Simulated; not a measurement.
```cif
data_ir
_symmetry_space_group_name_H-M 'P 1'
_symmetry_Int_Tables_number 1
_cell_length_a 2.7149
_cell_length_b 2.7149
_cell_length_c 65.3228
_cell_angle_alpha 90.000
_cell_angle_beta 90.000
_cell_angle_gamma 90.000
_cell_volume 481.46
loop_
_atom_site_label
_atom_site_type_symbol
_atom_site_fract_x
_atom_site_fract_y
_atom_site_fract_z
_atom_site_occupancy
Ir1 Ir 0.00000 0.00000 0.10716 1
Ir2 Ir 0.50000 0.50000 0.13655 1
Ir3 Ir 0.00000 0.00000 0.16594 1
Ir4 Ir 0.50000 0.50000 0.19532 1
Ir5 Ir 0.00000 0.00000 0.22471 1
Ir6 Ir 0.50000 0.50000 0.25410 1
Ir7 Ir 0.00000 0.00000 0.28349 1
Ir8 Ir 0.50000 0.50000 0.31288 1
Ir9 Ir 0.00000 0.00000 0.34226 1
Ir10 Ir 0.50000 0.50000 0.37165 1
Ir11 Ir 0.00000 0.00000 0.40104 1
Ir12 Ir 0.50000 0.50000 0.43043 1
Ir13 Ir 0.00000 0.00000 0.45981 1
Ir14 Ir 0.00000 0.00000 0.54019 1
Ir15 Ir 0.50000 0.50000 0.56957 1
Ir16 Ir 0.00000 0.00000 0.59896 1
Ir17 Ir 0.50000 0.50000 0.62835 1
Ir18 Ir 0.00000 0.00000 0.65774 1
Ir19 Ir 0.50000 0.50000 0.68712 1
Ir20 Ir 0.00000 0.00000 0.71651 1
Ir21 Ir 0.50000 0.50000 0.74590 1
Ir22 Ir 0.00000 0.00000 0.77529 1
Ir23 Ir 0.50000 0.50000 0.80468 1
Ir24 Ir 0.00000 0.00000 0.83406 1
Ir25 Ir 0.50000 0.50000 0.86345 1
Ir26 Ir 0.00000 0.00000 0.89284 1
_calc_subject 'I(V) of Ir(100) / 5.25 Å vacuum / Ir(100)'
_calc_method 'plane-wave DFT, PBE, PAW files; density and current solved under bias between two reservoirs (Landauer), atoms on ideal sites; PAW set soft_1 (and 1 further level or step)'
_calc_program 'unnamed code'
_calc_settings_of_one_run 'cutoff 420 eV, 7×7×1 k-mesh, Fermi-Dirac occupations, smearing width 0.1 eV, left face Ir(100), right face Ir(100), gap 5.25 A, plane to plane, PAW set soft 1'
_calc_cost '2 runs, 21 min in all on 4 threads of Intel Xeon Platinum 8488C (Sapphire Rapids), shared host (the runs of this entry)'
_calc_notes 'The program’s warnings: xc potential rough in thin density. Spin-orbit coupling is left out, which matters for Ir.'
_calc_conductance_at_0_v '6.7e13 S/m²'
_calc_current_density_at_0p3_v '1.83e13 A/m²'
_calc_current_density_at_0p6_v '3.64e13 A/m²'
_calc_current_density_at_1_v '5.74e13 A/m²'
_calc_current_density_at_1p5_v '7.50e13 A/m²'
_calc_current_density_at_2_v '9.07e13 A/m²'
_calc_voltage_drop_at_2_v '1.95 V'
```

[Logs are printed without paths, hosts, clocks, repeated set-up lines and the standing remarks that a program may print on its own settings, such as how far it seeks lower states.]

[Hosts, paths, dates, database ids (printed as entryN), source tags and the programs' standing remarks are cut or masked in the printed files.]
